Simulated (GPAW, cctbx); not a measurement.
# TiBe2Pb2: deformation density and structure factors from DFT

Question: by how much does bonding change the X-ray structure factors of TiBe2Pb2, how firmly does DFT give the change, and what does a routine refinement make of it?

The start was made by putting kin elements into a known structure type; the compound need not exist, or be stable, in this form. All numbers below are calculated.

**1. Find the equilibrium geometry**

The density hangs on the geometry, so cell and atoms are relaxed first, with the symmetry held. The cutoff is set higher than for the density because stress converges slowly with plane waves.

Settings: GPAW 26.7.0, PBE, 570 eV, 5×5×5 k-points, Fermi–Dirac width 0.1 eV, BFGS to 0.03 eV/Å.

```text
cell
1.0
     0.000000000   -4.430000000    0.000000000
     4.430000000    0.000000000    0.000000000
    -2.215000000    2.215000000    5.478500000
Pb Ti Be
2 1 2
Direct
0.379600000 0.379600000 0.759200000
0.620400000 0.620400000 0.240800000
0.000000000 0.000000000 0.000000000
0.250000000 0.750000000 0.500000000
0.750000000 0.250000000 0.500000000
```

```console
$ OMP_NUM_THREADS=1 mpirun -n 4 gpaw python run.py > gpaw.log
```

```text
BFGS:    0      -17.174935        2.662524
BFGS:    1      -17.380677        1.621504
BFGS:    2      -17.587402        0.786457
BFGS:    3      -17.626006        0.647826
...
BFGS:   20      -18.851957        0.105762
BFGS:   21      -18.853433        0.050527
BFGS:   22      -18.853731        0.002927
cell  3.5403 3.5403 7.8772  102.99 102.99 90.00
volume 93.615 A^3, largest force 0.002 eV/A, largest stress 0.03 GPa
```

The cell moved far, while the k-mesh and basis were chosen for the start, so the final shape may be somewhat biased.

After 22 steps the volume has changed by -12.9 % and the energy by -1.679 eV; the largest stress left is 0.03 GPa. It took 8.8 min on 4 cores of Arm Neoverse V1 (shared host), peak memory 1.6 GiB.

Relaxed structure: I4/mmm (no. 139), a = 3.5403 Å, b = 3.5403 Å, c = 14.9377 Å, α = 90.00°, β = 90.00°, γ = 90.00°.

```csv
atom,mult.,x,y,z
Pb1,4,0,0,0.3826
Ti1,2,0,0,0
Be1,4,1/2,0,1/4
```

**2. The all-electron density**

X-rays see the whole electron density, so the PAW density is rebuilt with its core regions. Subtracting spherical free atoms from the same code cancels the cores and leaves the deformation density Δρ, the part due to bonding.

Settings: PBE, 450 eV, 7×7×7 k-points, Fermi–Dirac width 0.1 eV; primitive cell of 5 atoms.

```console
$ OMP_NUM_THREADS=1 mpirun -n 4 gpaw python run.py > gpaw.log
```

```text
|iter:   1|       0s |  -19.151557 | +0.08 |       |
|iter:   2|       3s |  -19.041240 | -1.99 | -1.37 |
|iter:   3|       7s |  -18.897406 | -2.07 | -1.45 |
...
|iter:   9|      28s |  -18.791718c| -6.01 | -3.72 |
|iter:  10|      31s |  -18.791714c| -7.15 | -4.58c|
|iter:  11|      33s |  -18.791713c| -7.73c| -5.00c|
```

```text
gpts.py:43: UserWarning: Initial realspace grid (18,18,40) inconsistent with symmetries.
gpts.py:43: UserWarning: Initial realspace grid (18,18,40) inconsistent with symmetries.
gpts.py:43: UserWarning: Initial realspace grid (18,18,40) inconsistent with symmetries.
gpts.py:43: UserWarning: Initial realspace grid (18,18,40) inconsistent with symmetries.
gpts.py:70: UserWarning: Using symmetrized grid: (40,40,40).
gpts.py:70: UserWarning: Using symmetrized grid: (40,40,40).
gpts.py:70: UserWarning: Using symmetrized grid: (40,40,40).
gpts.py:70: UserWarning: Using symmetrized grid: (40,40,40).
grid (80, 80, 80)  electrons 194.000  moved by bonding 0.678 e
deformation density beyond 0.5 A of the nuclei: max 0.153, min -0.073 e/A^3
atom        x       y       z   Voronoi charge  moment
Pb1    0.3826  0.3826  0.7652      0.037       0.00
Pb2    0.6174  0.6174  0.2348      0.037       0.00
Ti3    0.0000  0.0000  0.0000      0.018       0.00
Be4    0.2500  0.7500  0.5000     -0.047       0.00
Be5    0.7500  0.2500  0.5000     -0.047       0.00
mean inner potential of superposed free atoms 20.731 V
total magnetic moment 0.000 muB
```

Deformation density in a plane through the shortest contact of the Be atom at the origin, in 0.01 e/Å³ (clipped at ±99); x from -1.6 to 4.1 Å, y from 2.4 down to -2.4 Å:

```text
  0   2   0   4   .   .   0   1   1   0   .   .   4   0   2   0
  0   1   0   0   2   1  -1   1   1  -1   1   2   0   0   1   0
  0   1   0   0   0   0   0   1   1   0   0   0   0   0   1   0
  1   1   1   1   2   1   1   1   1   1   1   2   1   1   1   1
  0   1   0   0   0   0   0   1   1   0   0   0   0   0   1   0
  0   1   0   0   .   2  -1   1   1  -1   2   .   0   0   1   0
  0   2   0   4   .   .   0   1   1   0   .   .   4   0   2   0
  0   1   0   0   .   2  -1   1   1  -1   2   .   0   0   1   0
  0   1   0   0   0   0   0   1   1   0   0   0   0   0   1   0
  1   1   1   1   2   1   1   1   1   1   1   2   1   1   1   1
  0   1   0   0   0   0   0   1   1   0   0   0   0   0   1   0
  0   1   0   0   2   1  -1   1   1  -1   1   2   0   0   1   0
  0   2   0   4   .   .   0   1   1   0   .   .   4   0   2   0
```

Atoms in or within 0.15 Å of the plane: Be (0.0, 0.0), Be (2.5, 0.0) Å. Dots mark points within about 0.45 Å of a nucleus; large values next to them are atomic features.

Be gains most (-0.05 e) and Pb loses most (+0.04 e), which isn't the order of electronegativity: valence and coordination count too, and Voronoi cells cut space at the midplane whatever the atoms' sizes. Along the shortest contact from the Be atom at the map's origin, Be–Be at 2.50 Å, Δρ is +0.02 e/Å³ at the midpoint; the highest value on the line, +0.03, lies at the edge of the range, 0.5 Å from Be, and is an atomic rather than a bond feature: little piles up between the atoms, as is usual in a metallic crystal, which this run finds. At the midpoints of other shortest contacts it is +0.02 (Pb–Be, 2.66 Å) and +0.02 (Pb–Ti, 3.06 Å) e/Å³. Point values carry grid noise of about 0.01 e/Å³. The run needed 11 iterations, 48 s.

**3. From the density to structure factors**

The Fourier components of Δρ, added to those of the free atoms, give the static X-ray structure factors; the Mott–Bethe relation turns them into the Fourier components V of the potential that fast electrons feel.

```text
static structure factors of the conventional cell: F in electrons, V (Mott-Bethe) in volts
   h  k  l      d  |F| table  |F| free   |F| DFT   change   |V| free  |V| DFT  change %
   0  0  2  7.4689    57.589    57.588    57.625    0.037     2.196    2.145     -2.3
   0  0  4  3.7344   247.482   247.149   246.449   -0.700     5.093    5.332      4.7
   1  0  1  3.4449   183.552   183.418   183.438    0.020     4.443    4.437     -0.1
   1  0  3  2.8853   205.670   205.488   205.394   -0.093     7.144    7.163      0.3
   1  1  0  2.5034   302.085   301.817   301.260   -0.556     8.313    8.398      1.0
   0  0  6  2.4896    54.505    54.623    54.713    0.091     1.493    1.479     -0.9
   1  1  2  2.3736    65.564    65.479    65.265   -0.215     3.547    3.577      0.8
   1  0  5  2.2832   263.197   263.013   262.753   -0.259     7.796    7.829      0.4
   1  1  4  2.0794   238.071   238.103   237.869   -0.234     5.924    5.949      0.4
   0  0  8  1.8672   273.391   273.277   273.008   -0.268     7.784    7.807      0.3
   1  0  7  1.8276    83.468    83.505    83.140   -0.365     1.289    1.318      2.3
   2  0  0  1.7701   286.344   286.239   285.951   -0.288     7.806    7.828      0.3
   1  1  6  1.7653    36.779    36.831    36.815   -0.015     0.334    0.332     -0.3
   2  0  2  1.7224    43.805    43.778    43.824    0.047     1.120    1.116     -0.3
```

The largest X-ray change is -0.70 e on 004, 0.3 % of |F|. For electrons V goes as (Z − F)/g², so a change of F counts against Z − F, which is small at low angle and wherever the atoms' terms cancel: |V| of 004 moves by +4.7 % (5.09 to 5.33 V) against -0.3 % in |F|. The last three rows still change by up to 0.29 e; the table stops while the angles are still low. The tabulated Hartree–Fock atoms differ from the free DFT atoms by up to 0.33 e, so the choice of reference atom matters too.

**4. How cheap can the run be?**

Cutoff and k-mesh: one is changed at a time, to find what the result needs.

| run | ΔF 004 (e) | ΔF 110 (e) | ΔF 107 (e) | q(Be) (e) | moved (e) | time |
| --- | --- | --- | --- | --- | --- | --- |
| 450 eV 7×7×7 | -0.700 | -0.556 | -0.365 | -0.047 | 0.678 | 48 s |
| 250 eV 7×7×7 | -0.701 | -0.581 | -0.352 | -0.044 | 0.788 | 23 s |
| 350 eV 7×7×7 | -0.699 | -0.567 | -0.363 | -0.047 | 0.651 | 39 s |
| 750 eV 7×7×7 | -0.699 | -0.556 | -0.364 | -0.046 | 0.658 | 1.7 min |
| 450 eV 2×2×2 | -0.928 | -0.462 | -0.381 | -0.064 | 0.704 | 16 s |
| 450 eV 4×4×4 | -0.581 | -0.566 | -0.348 | -0.041 | 0.669 | 27 s |

Within 0.01 e of the base on all three: 750 eV 7×7×7. The largest error, 0.228 e, comes with 450 eV 2×2×2. The moved charge is off by up to 16 % among these runs. Times are from shared hosts.

**5. What a spherical-atom refinement makes of it**

Routine crystallography fits spherical atoms. To see the bias, intensities are simulated from tabulated atoms plus the DFT change ΔF, so that bonding alone can misfit (4320 reflections of the full sphere, merged to the counts below, to 0.45 Å, 1 % proportional noise plus counting noise, assumed isotropic U as listed, Δρ smeared by the mean U) and refined with cctbx over different ranges.

| range | data | R1 | GooF | U Pb1 (true 0.0039) | U Ti1 (true 0.0064) | U Be1 (true 0.0096) | largest shift (Å) | Δρ max, min (e/Å³) |
| --- | --- | --- | --- | --- | --- | --- | --- | --- |
| all data | 371 | 0.0024 | 0.92 | 0.0039 | 0.0064 | 0.0099 | 0.0000 | 0.44, -0.42 |
| low resolution, d > 0.84 | 71 | 0.0021 | 0.98 | 0.0038 | 0.0065 | 0.0104 | 0.0001 | 0.16, -0.19 |
| high order, d < 0.75 | 273 | 0.0026 | 0.91 | 0.0039 | 0.0064 | 0.0098 | 0.0000 | 0.35, -0.35 |
| occupancies free, d > 0.7 | 113 | 0.0022 | 1.04 | 0.0039 | 0.0064 | 0.0105 | 0.0001 | 0.19, -0.25 |

With all data GooF is 0.92, so at this noise the bonding hardly shows; the top residual peak lies 0.61 Å from Pb and 2.75 Å from Ti. No U is off by more than 3 s.u. at low resolution. With Pb1 held at 1 and the scale free, the other occupancies refine to Ti1 0.999(0.003) and Be1 1.004(0.016), within three s.u. of full.

**6. Answer**

Bonding moves 0.68 e in the primitive cell of TiBe2Pb2 and changes the structure factors of the conventional cell in the table above by at most 0.70 e (004, 0.3 %), and among reflections above 2 % of the strongest by up to 0.4 % (107). The shortest bond, Be–Be, has Δρ = +0.02 e/Å³ at its midpoint, with no localised bond charge. Within 0.01 e of the base on all three: 750 eV 7×7×7. The largest error, 0.228 e, comes with 450 eV 2×2×2. The moved charge is off by up to 16 % among these runs. With all data GooF is 0.92, so at this noise the bonding hardly shows. Limits: static density, frozen cores, no spin–orbit coupling.

[Outputs are excerpts: Python notices, other lines and further rows are left out; steps that failed or that the build refused (PBEsol, TPSS) are not shown.]

[Logs are printed without paths, hosts, clocks, repeated set-up lines and the standing remarks that a program may print on its own settings, such as how far it seeks lower states.]
